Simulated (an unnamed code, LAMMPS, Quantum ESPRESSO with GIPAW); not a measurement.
# A simulated 27Al 3Q-MAS spectrum of Si7Y4Al4O26

The model is an yttrium aluminosilicate glass of 41 atoms, Si7Y4Al4O26, relaxed by DFT; shifts by GIPAW (PBE, against aqueous Al3+), field gradients by PAW. The triple-quantum MAS spectrum is simulated at 11.7 T (129.9 MHz, spin 5/2), sheared, with both axes in ppm so that δ_F1 = δ_iso − (10/17) δ_QIS and the centre of gravity δ_F2 = δ_iso + δ_QIS.

| ridge | atoms | δ_F1 (ppm) | δ_F2 (ppm) |
| --- | --- | --- | --- |
| 1 | 1 | 99.89 | 8.21 |
| 2 | 1 | 91.49 | 13.50 |
| 3 | 1 | 89.85 | 35.76 |
| 4 | 1 | 79.25 | 14.81 |

Q: What are the isotropic shift and the quadrupolar product behind each ridge?

δ_iso = (17 δ_F1 + 10 δ_F2) / 27 and δ_QIS = (17/27)(δ_F2 − δ_F1) = −6000 (P_Q/ν0)² ppm, with P_Q = |C_Q| (1 + η²/3)^½.

| ridge | δ_iso (ppm) | P_Q (MHz) | surroundings in the model | mean bond (Å) | bridge angle (°) |
| --- | --- | --- | --- | --- | --- |
| 1 | 65.9 | 12.74 | Al[4] | 1.781 | 144 |
| 2 | 62.6 | 11.75 | Al[4] | 1.773 | 131 |
| 3 | 69.8 | 9.79 | Al[4] | 1.784 | 135 |
| 4 | 55.4 | 10.68 | Al[4] | 1.794 | 140 |

The last columns come from the model and can't be read from the spectrum alone. Sites with P_Q over about 8 MHz are hard to excite and would be weak in a measured spectrum. A cell this small, quenched at 100 K/ps, samples local units but gives no reliable shares of them. Strain and the lack of motion tend to raise the couplings of tetrahedral and modifier sites above measured ones. The swapped cations sit on sites inherited from the quenched model, so the network has not adjusted to them beyond a local relaxation. Non-bridging oxygen on aluminium is rare in real glasses unless modifiers are in large excess, and a fast quench makes more of it. In tests on four oxide crystals this set-up gave field gradients 4 to 9 % above those of a second PAW code at oxygen, and 6 % below at Al in corundum. The response used a single k-point, (¼, ¼, ¼). In tests on three oxide cells of about 25 atoms that left errors of 1 to 3.5 ppm on Si and Al, under 1 ppm on B, Li and H and 5 to 12 ppm on O (r.m.s., against a shifted 2×2×2 mesh); other nuclei were not tested. Spans missed by up to 10 ppm on Si and Al and by tens of ppm on O, so none are given for anions. The reference line of 27Al has a scatter of 4.0 ppm.

Wall times in the study that this comes from, which may hold more runs than are used here (PBE, Y4Al4Si7O26, 41 atoms), on shared hosts:

| program | run | k-mesh | cutoff | hardware | wall time |
| --- | --- | --- | --- | --- | --- |
| unnamed code | SCF and fields at the nuclei | 2×2×2 | 420 eV | 4 threads of Arm Neoverse V1 | 30 s |

Each time is that of one step. Some steps read the files of earlier runs, which need not all be listed here.

[Hosts, paths, dates, database ids (printed as entryN), source tags and the programs' standing remarks are cut or masked in the printed files.]

[Where a shifted k mesh is named, it is that of the shielding runs; field gradients and relaxations by the unnamed code can have run on the unshifted mesh.]

[This study's Quantum ESPRESSO runs used a patched development version (8.0dev).]
